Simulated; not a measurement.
# Al(111) / 5.25 Å vacuum / Al(111): current against voltage

How does Al(111) / 5.25 Å vacuum / Al(111) conduct as the bias rises, and where does the voltage fall?

Main program and level: unnamed code; plane-wave DFT, PBE, PAW files; density and current solved under bias between two reservoirs (Landauer), atoms on ideal sites; PAW set soft_1, in the first sound run; inputs show where later runs differ.

## Step 1: Starting point

The cell holds 22 atoms: 22 Al. Cell: a = 2.862 Å, b = 2.862 Å, c = 65.992 Å, α = 90.0°, β = 90.0°, γ = 120.0°. It derives from Al. Regions: left lead, 11 atoms (11 Al); right lead, 11 atoms (11 Al). Vacuum lies along c.

## Step 2: Current against voltage

The density is solved on a 8×8 mesh with one point along the slab's normal, since vacuum closes the cell; the transmission takes a finer 18×18 mesh, because tunnelling weighs small parts of the zone. The current is taken at 300 K, and the energy step of 0.036 eV resolves that Fermi function; the density is filled with the wider smearing of 0.1 eV, which the coarser mesh needs. The outer part of each lead acts as a reservoir.

File input.yaml:

```yaml
crystal:
  lattice:
    - [2.862347037, 0.0, 0.0]
    - [-1.4311735185, 2.4788652485, 0.0]
    - [0.0, 0.0, 65.9919313834]
  atoms:
    - { symbol: Al, position: [0.0, 0.0, 0.1060735737] }
    - { symbol: Al, position: [0.3333333333, 0.6666666667, 0.1414884574] }
    - { symbol: Al, position: [0.6666666667, 0.3333333333, 0.176903341] }
    - { symbol: Al, position: [0.0, 0.0, 0.2123182246] }
    - { symbol: Al, position: [0.3333333333, 0.6666666667, 0.2477331082] }
    - { symbol: Al, position: [0.6666666667, 0.3333333333, 0.2831479918] }
    - { symbol: Al, position: [0.0, 0.0, 0.3185628754] }
    - { symbol: Al, position: [0.3333333333, 0.6666666667, 0.353977759] }
    - { symbol: Al, position: [0.6666666667, 0.3333333333, 0.3893926426] }
    - { symbol: Al, position: [0.0, 0.0, 0.4248075262] }
    - { symbol: Al, position: [0.3333333333, 0.6666666667, 0.4602224098] }
    - { symbol: Al, position: [0.0, 0.0, 0.5397775902] }
    - { symbol: Al, position: [0.3333333333, 0.6666666667, 0.5751924738] }
    - { symbol: Al, position: [0.6666666667, 0.3333333333, 0.6106073574] }
    - { symbol: Al, position: [0.0, 0.0, 0.646022241] }
    - { symbol: Al, position: [0.3333333333, 0.6666666667, 0.6814371246] }
    - { symbol: Al, position: [0.6666666667, 0.3333333333, 0.7168520082] }
    - { symbol: Al, position: [0.0, 0.0, 0.7522668918] }
    - { symbol: Al, position: [0.3333333333, 0.6666666667, 0.7876817754] }
    - { symbol: Al, position: [0.6666666667, 0.3333333333, 0.823096659] }
    - { symbol: Al, position: [0.0, 0.0, 0.8585115426] }
    - { symbol: Al, position: [0.3333333333, 0.6666666667, 0.8939264263] }
kpoints:
  mp_grid: { grid: [8, 8, 1] }
hamiltonian:
  xc: pbe
  pseudopotentials: { kind: paw, paw: { folder: soft_1 } }
scf:
  occupations: { method: fermi_dirac, width: 0.1 }
  max_iter: 80
output:
  current_voltage:
    leads: [[4, 5], [15, 16]]
    bias: [0.3, 0.6, 1.0, 1.5, 2.0, 2.5, 3.0]
    kmesh: [18, 18]
    de: 0.036
    electrode_ends: [10, 11]
  write_potential: true
  write_density: true
  volumetric_format: npy
  elf: true
```

The run is started by

```bash
$ dft run input.yaml --threads 8 --pin off --max-ram 14336MiB --backend cpu --events-out ev --progress --plain --runs-dir out
```

Numbers of over 12 decimals in the logs are rounded to 6 here.

What it wrote:

```text
Engine: dft, x86_64-unknown-linux-gnu
Pseudopotentials: kind: paw
Pseudopotential: Al, paw, valence charge 3, recommended cutoff 420 eV (normal), soft_1/Al.paw
Functional definition: PBE
  parameter kappa = 0.804
  parameter beta = 0.066725
  exchange = pbe_x(kappa = kappa, mu = beta*pi^2/3)
  correlation = pbe_c(beta = beta)
Crystal: 22 atoms, lattice volume = 468.237 Å³
Basis set: ecut = 420 eV, 9197 PW (Γ)
Bands: 55, of which v1, the nominal top of the filled ones, is band 33 counted from 1 (32 counted from 0)
Symmetry: 12 space group operations
Space group: P-3m1 (ITA 164), of the structure as read, at distance tolerance 7.8e-5 Å
k-points: 10 of 64
Non-local potential: Al, projectors of the file, l = 0: 2, l = 1: 2, l = 2: 1
PAW form: soft (Blöchl's): semilocal exchange-correlation on the pseudo side does not see the compensation charge
PAW one-centre angular grid: Al, 110 points (default); XC on 64 Gauss nodes
Initial density: superposition of atomic densities (neutral atoms: chi_scale 0, normalization atom)
Initial wavefunctions: pseudopotential atomic-orbital guess
Functional: x = pbe(κ = 0.804, μ = 0.219515), c = pbe(β = 0.066725)
SCF iter   1: F=—  HF=-11825.570088 eV  |F-HF|=—  |Δ(HF+E_count)|=         —  Δρ=2.23e-2  dr2=3.37e1  ethr=3.10e-3  ⟨swp⟩=11.3  Hψ=3507  notcnv=0  defer=17
preconditioner: auto → LDOS  [metal: Δε(μ)=0.126 eV  Ē_g=7.167 eV  σ=0.100 eV  W_gap=0.29  n_scr=40 (ndim 8)  ℏωp=13.9 eV  f_vac=0.139  D(μ)=10.59/eV (n_scr^D=42)  β→1.0]
SCF iter   2: F=—  HF=-11823.675271 eV  |F-HF|=—  |Δ(HF+E_count)|=    1.89e0  Δρ=6.75e-3  dr2=4.83e-1  ethr=3.10e-3  ⟨swp⟩=5.9  Hψ=1389  notcnv=0  defer=69
SCF iter   3: F=—  HF=-11823.693767 eV  |F-HF|=—  |Δ(HF+E_count)|=   1.85e-2  Δρ=2.07e-3  dr2=9.98e-2  ethr=7.32e-4  ⟨swp⟩=3.8  Hψ=1020  notcnv=0  defer=69
SCF iter   4: F=—  HF=-11823.681392 eV  |F-HF|=—  |Δ(HF+E_count)|=   1.24e-2  Δρ=5.14e-4  dr2=6.15e-3  ethr=1.51e-4  ⟨swp⟩=2.2  Hψ=751  notcnv=0  defer=69
SCF iter   5: F=—  HF=-11823.681179 eV  |F-HF|=—  |Δ(HF+E_count)|=   2.13e-4  Δρ=1.21e-4  dr2=2.66e-4  ethr=9.32e-6  ⟨swp⟩=2.1  Hψ=732  notcnv=0  defer=69
SCF iter   6: F=—  HF=-11823.681197 eV  |F-HF|=—  |Δ(HF+E_count)|=   1.81e-5  Δρ=2.28e-5  dr2=6.17e-6  ethr=4.02e-7  ⟨swp⟩=2.6  Hψ=896  notcnv=0  defer=69
SCF iter   7: F=—  HF=-11823.681205 eV  |F-HF|=—  |Δ(HF+E_count)|=   7.81e-6  Δρ=5.61e-6  dr2=7.07e-7  ethr=9.34e-9  ⟨swp⟩=2.5  Hψ=960  notcnv=0  defer=69
SCF iter   8: F=-11823.681205 eV  HF=-11823.681205 eV  |F-HF|=5.31e-8  |Δ(HF+E_count)|=   3.98e-8  Δρ=1.54e-6  dr2=7.98e-8  ethr=1.52e-10  ⟨swp⟩=41.6  Hψ=4387  notcnv=0
SCF 1 converged in 8 iterations: F = -11823.681205 eV  dr2 = 7.98e-8
  greatest PAW one-centre occupation: 0.463 electrons in one spin orbital (limit 2), on the Al atom at site 21 (counted from 0), in its partial waves of l = 0
bias +0 V, iteration  1: dr2 4.46e-1 eV, mean Fermi level 5.2315 eV
bias +0 V, iteration  2: dr2 3.17e-3 eV, mean Fermi level 5.2294 eV
bias +0 V, iteration  3: dr2 7.77e-5 eV, mean Fermi level 5.2286 eV
bias +0 V, iteration  4: dr2 3.96e-6 eV, mean Fermi level 5.2287 eV
bias +0 V, iteration  5: dr2 4.40e-7 eV, mean Fermi level 5.2287 eV
bias +0 V, iteration  6: dr2 1.36e-8 eV, mean Fermi level 5.2287 eV
bias +0.3 V, iteration  1: dr2 4.04e1 eV, mean Fermi level 5.2348 eV
bias +0.3 V, iteration  2: dr2 1.32e0 eV, mean Fermi level 5.2307 eV
bias +0.3 V, iteration  3: dr2 3.07e-2 eV, mean Fermi level 5.2281 eV
bias +0.3 V, iteration  4: dr2 7.80e-5 eV, mean Fermi level 5.2291 eV
bias +0.3 V, iteration  5: dr2 5.69e-6 eV, mean Fermi level 5.2290 eV
bias +0.3 V, iteration  6: dr2 1.35e-6 eV, mean Fermi level 5.2290 eV
bias +0.3 V, iteration  7: dr2 2.57e-7 eV, mean Fermi level 5.2291 eV
bias +0.3 V, iteration  8: dr2 2.03e-8 eV, mean Fermi level 5.2291 eV
bias +0.6 V, iteration  1: dr2 3.63e-4 eV, mean Fermi level 5.2294 eV
bias +0.6 V, iteration  2: dr2 9.11e-6 eV, mean Fermi level 5.2296 eV
bias +0.6 V, iteration  3: dr2 7.05e-7 eV, mean Fermi level 5.2296 eV
bias +0.6 V, iteration  4: dr2 7.19e-8 eV, mean Fermi level 5.2297 eV
bias +1 V, iteration  1: dr2 8.27e-4 eV, mean Fermi level 5.2304 eV
bias +1 V, iteration  2: dr2 8.04e-5 eV, mean Fermi level 5.2304 eV
bias +1 V, iteration  3: dr2 1.65e-6 eV, mean Fermi level 5.2305 eV
bias +1 V, iteration  4: dr2 2.73e-8 eV, mean Fermi level 5.2305 eV
bias +1.5 V, iteration  1: dr2 5.82e-4 eV, mean Fermi level 5.2320 eV
bias +1.5 V, iteration  2: dr2 3.77e-5 eV, mean Fermi level 5.2321 eV
bias +1.5 V, iteration  3: dr2 3.09e-6 eV, mean Fermi level 5.2319 eV
bias +1.5 V, iteration  4: dr2 9.09e-8 eV, mean Fermi level 5.2318 eV
bias +2 V, iteration  1: dr2 1.62e-3 eV, mean Fermi level 5.2325 eV
bias +2 V, iteration  2: dr2 3.45e-5 eV, mean Fermi level 5.2306 eV
bias +2 V, iteration  3: dr2 3.02e-6 eV, mean Fermi level 5.2304 eV
bias +2 V, iteration  4: dr2 1.68e-7 eV, mean Fermi level 5.2302 eV
bias +2 V, iteration  5: dr2 3.62e-8 eV, mean Fermi level 5.2302 eV
bias +2.5 V, iteration  1: dr2 1.86e-3 eV, mean Fermi level 5.2305 eV
bias +2.5 V, iteration  2: dr2 2.90e-5 eV, mean Fermi level 5.2288 eV
bias +2.5 V, iteration  3: dr2 3.87e-6 eV, mean Fermi level 5.2283 eV
bias +2.5 V, iteration  4: dr2 2.04e-7 eV, mean Fermi level 5.2280 eV
bias +2.5 V, iteration  5: dr2 2.53e-8 eV, mean Fermi level 5.2279 eV
bias +3 V, iteration  1: dr2 1.30e-3 eV, mean Fermi level 5.2283 eV
bias +3 V, iteration  2: dr2 4.97e-5 eV, mean Fermi level 5.2272 eV
bias +3 V, iteration  3: dr2 2.40e-6 eV, mean Fermi level 5.2268 eV
bias +3 V, iteration  4: dr2 7.63e-7 eV, mean Fermi level 5.2267 eV
bias +3 V, iteration  5: dr2 2.02e-7 eV, mean Fermi level 5.2266 eV
bias +3 V, iteration  6: dr2 1.87e-8 eV, mean Fermi level 5.2266 eV
transmission: 109 of 1073 steps passed
transmission: 225 of 1073 steps passed
[...]
transmission: 1073 of 1073 steps passed
WARN: The output density's exchange-correlation potential varies sharply where the density is thin. Do not read a vacuum level from v_tot or v_xc, or from such a field of the output density. On a cell that repeats whose density bears no net charge and no dipole along the vacuum's axis use v_es (v_loc + v_h of the components); under efield.dipole_correction with no amplitude use v_es + v_field, which holds any externa [...]
SCF converged after 8 iterations
Free energy (F): -11823.681205 eV
Harris-Foulkes:  -11823.681205 eV  (|F-HF|=5.31e-8)
Internal energy: -11823.375932 eV  (E = F + TS)
E sigma→0 (E₀):  -11823.528568 eV
Entropy (-TS):   -0.305273 eV (-13.876 meV/atom)
Fermi energy:    5.214298 eV
--- Per-component energies (eV) ---
  E_band       = 64.316182
  E_kinetic    = 486.497469
  E_local      = -15323.692034  (includes V_loc(G=0)·N_el)
  E_nonlocal   = 220.136163
  E_hartree    = 7696.369968
  E_xc         = -823.919665
  E_vxc        = -634.748201  (∫ρ·V_xc dr)
  E_paw        = -10326.523875  (= ΣΔE_a)
  E_vpaw       = -76.594687  (= ΣTr[D̂ρ^β])
  E_aug_tail   = -0.000046  (compensation charges beyond the density's cutoff)
  E_ewald      = 6247.756088
  E_smearing   = -0.305273  (= −TS)
  E_closure    = -0.000000  (closes the sum)
  Σ components = -11823.681205   (vs F -11823.681205, Δ=0.00e0)
--- Band table (eV; the first three rows and the last of 10) ---
  k-point 0: bands = [... 29 lower, 4.9801, 6.0594, 6.3018, 7.2787, 7.6105, 8.3840, 8.7749, 9.1204, ... 18 higher]
  k-point 1: bands = [... 29 lower, 5.3215, 6.3973, 6.6347, 7.6088, 7.9334, 8.7141, 9.0954, 9.4626, ... 18 higher]
  k-point 2: bands = [... 29 lower, 6.2065, 6.9561, 7.0449, 7.4002, 7.4667, 7.7436, 7.7452, 7.8495, ... 18 higher]
  k-point 9: bands = [... 29 lower, 4.0133, 4.1271, 4.1317, 4.1798, 4.1813, 4.3991, 4.3992, 4.5936, ... 18 higher]
--- Current–voltage curve ---
  leads      : [4, 5] from 7.00 to 30.37 and [15, 16] from 35.62 to 58.99 Å, reservoirs outside 21.87 and 44.12
  electrodes : end at 30.37 and 35.62 Å
  density    : 98 bands, filled at a thermal energy of 1.000e-1 eV; current at 300 K
  bias (V)   current (A)   every other point   every other energy   edges, levels   drop (V)   electrons moved   misfit (meV)   iterations
        +0      0.0000e0            0.0000e0             0.0000e0        0.0000e0     +0.000            0.00e0           12.1   6
      +0.3     1.0856e-6           1.0604e-6            1.0856e-6      3.8692e-11     +0.290           4.87e-3           12.7   8
      +0.6     2.2282e-6           2.2274e-6            2.2309e-6      1.0150e-10     +0.582           9.74e-3           13.0   4
        +1     3.7480e-6           3.7219e-6            3.7500e-6      1.2285e-10     +0.971           1.62e-2           13.8   4
      +1.5     5.6450e-6           5.7195e-6            5.6429e-6       1.7278e-9     +1.459           2.44e-2           15.4   4
        +2     7.5144e-6           7.5732e-6            7.5205e-6       2.2864e-9     +1.947           3.25e-2           16.1   5
      +2.5     9.5062e-6           9.4342e-6            9.5078e-6      1.1855e-10     +2.433           4.05e-2           14.8   5
        +3     1.1596e-5           1.1529e-5            1.1592e-5      7.6278e-11     +2.920           4.85e-2           14.0   6
  At 0 V the conductance is 3.8308e-6 S, 5.3990e13 S/m².
```

The job ended after 3.8 min (8 threads of AMD EPYC 7R43, shared host; peak memory 2.6 GiB; 26 min of CPU time).

Numbers from this step:

```
free energy                 : -11823.6812 eV
energy at zero smearing     : -11823.5286 eV
Fermi energy                : 5.214 eV
conductance at 0 V          : 5.40e13 S/m²
conductance at 0 V per cell : 0.04944 G₀
current at 0.3 V            : 1.09e-6 A
voltage drop at 0.3 V       : 0.2903 V
current at 0.6 V            : 2.23e-6 A
voltage drop at 0.6 V       : 0.5816 V
current at 1 V              : 3.75e-6 A
voltage drop at 1 V         : 0.9715 V
current at 1.5 V            : 5.65e-6 A
voltage drop at 1.5 V       : 1.459 V
current at 2 V              : 7.51e-6 A
voltage drop at 2 V         : 1.947 V
current at 2.5 V            : 9.51e-6 A
```

Cell area 7.095 Å². Current through one cell, I against bias:

```tsv
bias (V)	current through one cell, I (μA)
0.00	0
0.30	1.09
0.60	2.23
1.00	3.75
1.50	5.65
2.00	7.51
2.50	9.51
3.00	11.6
```

Curves for up to five of the biases; the window between the two Fermi levels is ±V/2. The transmission per spin, zone mean by energy, zero at the mean Fermi level; read off at these points:

```tsv
energy (eV)	0 V	0.6 V	1.5 V	2 V	3 V
-1.60	-	-	-	-	0.0130
-1.40	-	-	-	-	0.0164
-1.20	-	-	-	0.0190	0.0184
-1.00	-	-	0.0220	0.0214	0.0207
-0.94	-	-	0.0223	0.0370	0.0210
-0.80	-	-	0.0257	0.0242	0.0244
-0.60	-	-	0.0301	0.0292	0.0281
-0.40	-	0.0375	0.0345	0.0342	0.0306
-0.20	0.0402	0.0445	0.0400	0.0390	0.0358
-0.04	0.0440	0.0680	0.0463	0.0436	0.0413
0.00	0.0464	0.0465	0.0530	0.0449	0.0424
0.04	0.0544	0.0465	0.0506	0.0463	0.0435
0.20	0.0516	0.0508	0.0566	0.0533	0.0478
0.40	-	0.0610	0.0916	0.0617	0.0563
0.43	-	0.0663	0.0622	0.0641	0.0576
0.60	-	-	0.0687	0.0664	0.0650
0.80	-	-	0.0733	0.0721	0.0756
1.00	-	-	0.0831	0.0838	0.0840
1.20	-	-	-	0.0920	0.0903
1.40	-	-	-	-	0.0993
1.60	-	-	-	-	0.113
```

Open channels of the leads at 0 V, zone mean against energy, zero at the Fermi level:

```tsv
energy (eV)	channels left	channels right
-0.288	1.24	1.24
-0.252	1.28	1.28
-0.216	1.28	1.28
-0.180	1.32	1.32
-0.144	1.35	1.35
-0.108	1.32	1.32
-0.072	1.32	1.32
-0.036	1.30	1.30
0.000	1.34	1.34
0.036	1.37	1.37
0.072	1.37	1.37
0.108	1.37	1.37
0.144	1.37	1.37
0.180	1.30	1.30
0.216	1.37	1.37
0.252	1.37	1.37
0.288	1.43	1.43
```

Hartree potential energy less that at 0 V, planar mean against z:

```tsv
z (Å)	0.3 V (eV)	0.6 V (eV)	1 V (eV)	1.5 V (eV)	2 V (eV)	2.5 V (eV)	3 V (eV)
0	-0.00392	-0.0104	-0.0189	-0.0289	-0.0263	-0.0204	-0.0174
5	0.137	0.276	0.460	0.683	0.915	1.14	1.37
10	0.149	0.300	0.501	0.751	0.999	1.24	1.49
15	0.148	0.297	0.497	0.743	0.990	1.23	1.48
20	0.147	0.294	0.490	0.736	0.979	1.22	1.46
25	0.146	0.293	0.488	0.732	0.976	1.22	1.46
30	0.146	0.292	0.486	0.731	0.974	1.21	1.45
35	-0.148	-0.296	-0.493	-0.741	-0.992	-1.24	-1.49
40	-0.145	-0.290	-0.484	-0.729	-0.974	-1.22	-1.46
45	-0.143	-0.287	-0.479	-0.719	-0.962	-1.21	-1.45
50	-0.147	-0.295	-0.492	-0.738	-0.988	-1.24	-1.49
55	-0.148	-0.297	-0.496	-0.743	-0.993	-1.24	-1.49
60	-0.150	-0.301	-0.502	-0.750	-1.01	-1.26	-1.51
65	-0.0330	-0.0693	-0.117	-0.174	-0.219	-0.259	-0.303
```

ELF in the ca plane at fractional y = 0.667, with atoms of Al within 0.2 Å of it. It is the smooth field of the valence electrons, not physical close to the nuclei.

Ten even steps from '0' (0.00) to '9' (0.73), each cell a mean:
```
88887776667887667778888876766689986310000000
88887776667887667778888876766689986310000000
76678887777777777887767788877779997420000000
64457887774236878886545688888523698631000000
53346788861313888875334578888324289631000000
43346788861413888875333578888225289741000000
64457888874125888876445688888422698631000000
76678887777777778887667788877778997421000000
```
Columns run along c (16.0 Å, from fractional 0.73 to 0.97 of the cell), rows up along a (2.9 Å). Atoms in or near the plane, at fractional coordinates: Al at (0.79, 0.33), Al at (0.89, 0.33).

Valence density in the ca plane at fractional y = 0.667, with atoms of Al within 0.2 Å of it. It is the smooth field of the valence electrons, not physical close to the nuclei.

Ten even steps from '0' (0.00 e/Å³) to '9' (0.21 e/Å³), each cell a mean:
```
99999998778998789999999999887899852100000000
99999998778998788999999999887899852100000000
98889998889999889999888999988999853100000000
76678998998668989998767899999866763100000000
65567888995337998987556789999633564100000000
65567888995237998887556788999633564100000000
76678998997568999998667899999865763100000000
98889998889999889999878999988999863100000000
```
Columns run along c (16.0 Å, from fractional 0.73 to 0.97 of the cell), rows up along a (2.9 Å). Atoms in or near the plane, at fractional coordinates: Al at (0.79, 0.33), Al at (0.89, 0.33).

Electrostatic potential energy in the ca plane at fractional y = 0.667, with atoms of Al within 0.2 Å of it. With pseudopotentials it is smooth inside the atoms' cores, unlike the true potential.

Ten even steps from '0' (-10 eV) to '9' (9 eV), each cell a mean:
```
46751026787667874103676201578766789999999999
46751026787677874103676201578766789999999999
57764346764225776335776434677422478999999999
78876677730211577667888766774011047999999999
88988888612970378888898888872178116899999999
89988888613970378888898888872189216899999999
78887677730210577767888767774022037999999999
67764357763114776445787534676411378999999999
```
Columns run along c (16.0 Å, from fractional 0.73 to 0.97 of the cell; values clipped at the 3rd and 97th percentile), rows up along a (2.9 Å). Atoms in or near the plane, at fractional coordinates: Al at (0.79, 0.33), Al at (0.89, 0.33).

The biased cycles converged, and the potential of a lead differs from one period to the next by at most 16 meV, within some hundredths of an eV as wanted.

By hand: at 3 V the transmission averages 0.0502 per spin between −V/2 and V/2, so I ≈ G0 T V = 7.748×10⁻⁵ S × 0.0502 × 3 V = 1.2e-5 A, against 1.2e-5 A from the program's sum.

## Step 3: Differences of the sweep

This step: plane-wave DFT, PBE, PAW files; density and current solved under bias between two reservoirs (Landauer), differences of the sweep; PAW set soft_1.

Table of dI/dV by differences by bias:

```tsv
bias (V)	dI/dV by differences (G0 a cell)
0.15	0.0467
0.45	0.0492
0.80	0.0490
1.25	0.0490
1.75	0.0483
2.25	0.0514
2.75	0.0539
```

[end of part 1 of 2]

[Logs are printed without paths, hosts, clocks, repeated set-up lines and the standing remarks that a program may print on its own settings, such as how far it seeks lower states.]

[Hosts, paths, dates, database ids (printed as entryN), source tags and the programs' standing remarks are cut or masked in the printed files.]
